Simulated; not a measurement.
# AlGaP2 (zincblende [001] superlattice): a band-gap study from LDA to G0W0 at the band limit, part 2 of 2

Wanted: the gap of AlGaP2 (zincblende [001] superlattice) by functionals, hybrids and G0W0, carried to the basis limit, with what remains uncertain.

Density functionals, hybrids, G0W0, plane waves, PAW. Known limits of the many-body steps: not at the basis limit; no spin-orbit coupling; coarse k mesh.

So far. Step 4 (HSE06): The gap stands +0.80 eV against LDA. Step 5 (G0W0, 4×4×1 mesh, 359 empty bands, screening to 48 eV): The gap on the mesh goes from 1.13 eV to 1.57 eV, a correction of +0.44 eV. Between the two edge states, bare exchange in place of the xc potential would open the gap by 5.78 eV, and correlation takes back 5.34 eV. The start differs from the 1.15 eV found before because the density comes from another mesh.

## Step 6: G0W0, 4×4×1 mesh, 1420 empty bands, screening to 120 eV

Level of this step: G0W0 on LDA, plane waves, PAW.

Bands and screening cutoff are moved together, since each hides the error of the other.

The input, input.yaml:

```yaml
crystal:
  lattice:
    - [3.8299841235, 0.0, 0.0]
    - [0.0, 3.8299841235, 0.0]
    - [0.0, 0.0, 32.4397634026]
  atoms:
    - { symbol: Ga, position: [0.0, 0.0, 0.0224343853] }
    - { symbol: P, position: [0.5, 0.0, 0.0637954948] }
    - { symbol: Ga, position: [0.5, 0.5, 0.1051226215] }
    - { symbol: P, position: [0.0, 0.5, 0.1464623437] }
    - { symbol: Ga, position: [0.0, 0.0, 0.1878039004] }
    - { symbol: P, position: [0.5, 0.0, 0.2291456451] }
    - { symbol: Ga, position: [0.5, 0.5, 0.2704873897] }
    - { symbol: P, position: [0.0, 0.5, 0.3118289465] }
    - { symbol: Ga, position: [0.0, 0.0, 0.3531686687] }
    - { symbol: P, position: [0.5, 0.0, 0.3944957954] }
    - { symbol: Ga, position: [0.5, 0.5, 0.4358569048] }
    - { symbol: P, position: [0.0, 0.5, 0.4773690039] }
    - { symbol: Al, position: [0.0, 0.0, 0.5191990442] }
    - { symbol: P, position: [0.5, 0.0, 0.5611632729] }
    - { symbol: Al, position: [0.5, 0.5, 0.6031584752] }
    - { symbol: P, position: [0.0, 0.5, 0.6451568191] }
    - { symbol: Al, position: [0.0, 0.0, 0.6871513693] }
    - { symbol: P, position: [0.5, 0.0, 0.7291456451] }
    - { symbol: Al, position: [0.5, 0.5, 0.7711399209] }
    - { symbol: P, position: [0.0, 0.5, 0.8131344711] }
    - { symbol: Al, position: [0.0, 0.0, 0.855132815] }
    - { symbol: P, position: [0.5, 0.0, 0.8971280172] }
    - { symbol: Al, position: [0.5, 0.5, 0.9390922459] }
    - { symbol: P, position: [0.0, 0.5, 0.9809222863] }
kpoints:
  mp_grid: { grid: [4, 4, 1] }
hamiltonian:
  xc: lda
scf:
  occupations: { method: fixed }
gw:
  n_empty_bands: 1420
  ecut_chi: 120.0
  qp_bands: [v4, c4]
  qp_kpoints: band_edges
  screening: { model: contour_deformation }
```

Command:

```bash
$ dft run input.yaml --threads 3 --pin off --max-ram 92160MiB --backend cuda --events-out ev --progress --plain --runs-dir out --devices 1 --max-vram 13GiB  # rebuilt from the run's record
```

Numbers of over 12 decimals in the logs are rounded to 6 here.

Output:

```text
GPUs: using 1 of 1 available (devices: 1).
[...]
GPU FFT provider: cuFFT
GPU libraries: cuBLAS 13.8.2, cuFFT 12.4.0, cuSOLVER 12.3.4
Crystal: 24 atoms, lattice volume = 475.852 Å³
Basis set: ecut = 420 eV, 9269 PW (Γ)
Bands: 102, of which v1, the nominal top of the filled ones, is band 78 counted from 1 (77 counted from 0)
Symmetry: 8 space group operations
[...]
k-points: 6 of 16
[...]
GPU buffer pool allocated for 164025 grid points (all kernels)
[...]
SCF iter   1: F=—  HF=-34042.359259 eV  |F-HF|=—  |Δ(HF+E_count)|=         —  Δρ=5.31e-3  dr2=1.15e-1  ethr=1.77e-3  ⟨swp⟩=6.3  Hψ=2225  notcnv=0  defer=124
[...]
SCF iter   8: F=-34042.331720 eV  HF=-34042.331720 eV  |F-HF|=5.17e-9  |Δ(HF+E_count)|=   5.41e-8  Δρ=3.28e-6  dr2=7.02e-8  ethr=6.41e-11  ⟨swp⟩=17.8  Hψ=3768  notcnv=0
SCF 1 converged in 8 iterations: F = -34042.331720 eV  dr2 = 7.02e-8
[...]
G₀W₀ screening: q 1/6
[... further progress lines ...]
[...]
SCF converged after 8 iterations
Free energy (F): -34042.331720 eV
[...]
Internal energy: -34042.331720 eV  (E = F + TS)
E sigma→0 (E₀):  -34042.331720 eV
Fermi energy:    6.239318 eV
[...]
--- Band table (eV; the first three rows and the last of 6) ---
  k-point 0: bands = [... 74 lower, 5.8647, 6.1997, 6.2393, 6.2393, 7.3690, 7.5886, 7.7666, 7.9066, ... 20 higher]
  k-point 1: bands = [... 74 lower, 5.5557, 5.6542, 5.7681, 6.0002, 8.2181, 8.3844, 8.4390, 8.6021, ... 20 higher]
  k-point 2: bands = [... 74 lower, 5.1703, 5.1714, 5.1722, 5.1778, 8.1375, 8.1633, 8.6949, 8.7139, ... 20 higher]
  k-point 5: bands = [... 74 lower, 3.6528, 3.6575, 3.6584, 3.6584, 7.4185, 7.4490, 8.0122, 8.0643, ... 20 higher]
[...]
bands read: the sum over 1498 bands ends inside a degenerate multiplet in 1 slot, whose members it reads at an even weight; the widest, k=0: bands 1498 to 1499 (counted from 1) at 1/2 each
[...]
0    75      5.8647   -16.5880     1.3752   -14.7929  0.7629     5.4429     5.4448  root
     0    76      6.1997   -16.6329     1.0131   -15.2526  0.7675     5.8313     5.8325  root
     0    77      6.2393   -17.0893     1.2580   -15.4375  0.7659     5.8441     5.8455  root
     0    78      6.2393   -17.0893     1.2580   -15.4375  0.7659     5.8441     5.8455  root
     0    79      7.3690    -5.5042    -3.8407    -9.6362  0.7881     7.6611     7.6602  root
     0    80      7.5886    -6.1562    -3.8793   -10.3409  0.7877     7.8949     7.8939  root
     0    81      7.7666    -7.1552    -3.8894   -11.3440  0.7906     8.0669     8.0660  root
     0    82      7.9066    -6.6660    -3.9601   -10.9739  0.7862     8.2557     8.2544  root
     1    75      5.5557   -16.4176     1.2677   -14.7631  0.7642     5.1674     5.1689  root
     1    76      5.6542   -16.1781     1.5011   -14.1999  0.7591     5.1746     5.1771  root
     1    77      5.7681   -16.7174     1.4488   -14.8425  0.7619     5.3400     5.3420  root
     1    78      6.0002   -17.0674     1.3671   -15.2997  0.7643     5.5978     5.5995  root
     1    79      8.2181    -6.0687    -4.0365   -10.4581  0.7843     8.5724     8.5710  root
     1    80      8.3844    -6.5869    -4.0808   -11.0387  0.7835     8.7570     8.7553  root
     1    81      8.4390    -7.1384    -4.0950   -11.5963  0.7847     8.8034     8.8019  root
     1    82      8.6021    -9.1462    -4.1209   -13.7924  0.7797     9.1304     9.1274  root
     2    75      5.1703   -16.2640     1.4716   -14.3556  0.7601     4.7313     4.7335  root
     2    76      5.1714   -16.7677     1.6810   -14.6568  0.7587     4.7392     4.7415  root
     2    77      5.1722   -16.8142     1.6778   -14.7095  0.7589     4.7429     4.7452  root
     2    78      5.1778   -16.2889     1.4684   -14.3856  0.7603     4.7407     4.7430  root
     2    79      8.1375    -9.2166    -3.9917   -13.7184  0.7828     8.6503     8.6477  root
     2    80      8.1633    -9.2129    -3.9884   -13.7101  0.7827     8.6747     8.6721  root
     2    81      8.6949    -9.0957    -4.1352   -13.7322  0.7773     9.1991     9.1962  root
     2    82      8.7139    -9.0459    -4.1303   -13.6785  0.7774     9.2191     9.2161  root
     5    75      3.6528   -15.7784     2.1033   -13.1625  0.7417     3.1355     3.1402  root
     5    76      3.6575   -15.7373     2.1077   -13.1058  0.7415     3.1289     3.1338  root
     5    77      3.6584   -15.7991     2.1135   -13.1647  0.7420     3.1327     3.1375  root
     5    78      3.6584   -15.7991     2.1135   -13.1647  0.7420     3.1327     3.1375  root
     5    79      7.4185    -5.7950    -3.7069    -9.7670  0.7906     7.6843     7.6837  root
     5    80      7.4490    -5.8536    -3.7081    -9.8256  0.7906     7.7136     7.7129  root
     5    81      8.0122    -6.2413    -3.8253   -10.3346  0.7866     8.2809     8.2802  root
     5    82      8.0643    -6.3658    -3.8316   -10.4648  0.7871     8.3324     8.3316  root
```

The job ended after 1.9 min (1 × NVIDIA H100 80GB HBM3 (shared by 6 runs) with 3 threads of AMD EPYC 7R13 (Zen 3), shared host; peak memory 5 GiB; 3 min of CPU time).

Numbers from this step:

| Quantity | Value |
| --- | --- |
| bands summed | 1498 |
| RPA ε∞ on this mesh (eigenvalues) | 9.133, 11.63, 11.63 |
| plane waves in the screening matrix | 1445 |
| q-points in the mesh | 16 |
| G0W0 gap on the mesh | 1.815 eV |
| k of the valence top | 0, 0, 0 |
| k of the conduction bottom | 0, 0, 0 |
| starting gap on the mesh | 1.130 eV |
| Z at the valence top | 0.7659 |
| Z at the conduction bottom | 0.7881 |
| least direct G0W0 gap on the computed points | 1.815 eV |

Against the run with 4×4×1 mesh, 359 empty bands, screening to 48 eV, the gap moves by +0.24 eV.

Limits: finite bands, cutoff and mesh; no spin-orbit coupling; coarse k mesh. v1 is the top filled band, c1 the lowest empty one. Levels before and after the correction, in eV, zero at the valence-band top of each column:

|  | conduction bottom | valence top |
| --- | --- | --- |
| Kohn-Sham | 1.13 | 0.00 |
| G0W0 | 1.81 | 0.00 |

|  | level | occupation | energy (eV) |
| --- | --- | --- | --- |
| Kohn-Sham | Γ v4 | 2 | -0.375 |
| Kohn-Sham | Γ v3 | 2 | -0.040 |
| Kohn-Sham | Γ v2-v1 | 2 | 0.000 |
| Kohn-Sham | Γ c1 | 0 | 1.130 |
| Kohn-Sham | Γ c2 | 0 | 1.349 |
| Kohn-Sham | Γ c3 | 0 | 1.527 |
| Kohn-Sham | Γ c4 | 0 | 1.667 |
| G0W0 | Γ v4 | 2 | -0.401 |
| G0W0 | Γ v3 | 2 | -0.013 |
| G0W0 | Γ v2-v1 | 2 | 0.000 |
| G0W0 | Γ c1 | 0 | 1.815 |
| G0W0 | Γ c2 | 0 | 2.048 |
| G0W0 | Γ c3 | 0 | 2.220 |
| G0W0 | Γ c4 | 0 | 2.409 |

How the two edges are built up, in eV (the quasiparticle level is the starting level plus Σx plus Σc less Vxc):

| run | edge | start | Σx | Σc | Vxc | Z | QP |
| --- | --- | --- | --- | --- | --- | --- | --- |
| 437 bands | valence top | 6.24 | -17.09 | 1.74 | -15.44 | 0.77 | 6.32 |
| 437 bands | conduction bottom | 7.37 | -5.50 | -3.60 | -9.64 | 0.79 | 7.90 |
| 1498 bands | valence top | 6.24 | -17.09 | 1.26 | -15.44 | 0.77 | 5.85 |
| 1498 bands | conduction bottom | 7.37 | -5.50 | -3.84 | -9.64 | 0.79 | 7.66 |

## Step 7: The ladder

Times are wall times on 1 × NVIDIA H100 80GB HBM3 (shared by 6 runs) with 3 threads of AMD EPYC 7R13 (Zen 3), shared host, good to a factor of about two. G0W0 rows are gaps on the mesh, lowered by the amount that the mesh misses the start's edges, a rough step that assumes the same correction there.

| level | gap (eV) | least direct gap (eV) | time |
| --- | --- | --- | --- |
| LDA | 1.15 | 1.15 | 18 s |
| LDA+SOC | 1.12 | 1.12 | 14 s |
| HSE06 | 1.96 | 1.96 | 75 s |
| G0W0@LDA (359 empty bands) | 1.57 | - | 25 s |
| G0W0@LDA (1420 empty bands) | 1.81 | - | 1.9 min |

## Step 8: Adding up the best estimate

| term | eV | running total (eV) |
| --- | --- | --- |
| G0W0 on the mesh, top rung | 1.815 | 1.815 |
| to the limit, by a line in one over the bands through the two top rungs | +0.099 | 1.914 |
| spin-orbit change, from LDA | −0.027 | 1.887 |

## Step 9: Summary of results

| Property | Result |
| --- | --- |
| LDA gap | 1.15 eV, indirect (only 0 meV under the direct gap) |
| HSE06 | 1.96 eV |
| G0W0, top rung on the mesh | 1.81 eV |
| best estimate, G0W0@LDA with spin-orbit change | 1.89 eV |
| GW settings of the top rung | 4×4×1 mesh, 1420 empty bands, screening to 120 eV |
| known limits | one-shot GW, static lattice; one k mesh, untested; coarse k mesh |

In words: The best estimate for G0W0@LDA is 1.89 eV, direct on the mesh, against 1.12 eV at the start (both with spin-orbit coupling). The limit rests on the two highest rungs, unchecked by another pair. Among the functionals HSE06 comes nearest: +0.04 eV from the estimate without its spin-orbit term (1.91 eV). All runs took 4.1 min, 56 % of it in G0W0. The 4×4×1 mesh is coarse for this cell (its supercell is 15 Å along the shortest edge). The RPA ε∞ on it, from the LDA start, is 9.13 and 11.63; such meshes misread the long-range screening, most where the gap is narrow.

[Paths, hosts, dates, memory and timing lines, banners, echoed tables and standing remarks are left out of the program output.]

[Logs are printed without paths, hosts, clocks, repeated set-up lines and the standing remarks that a program may print on its own settings, such as how far it seeks lower states.]

[Runs of the session that timed out or met a known fault of the program may be left out.]

[Cells called generated may have been cut or substituted from an entry of the Crystallography Open Database or the Materials Project.]

[Hosts, paths, dates, database ids (printed as entryN), source tags and the programs' standing remarks are cut or masked in the printed files.]
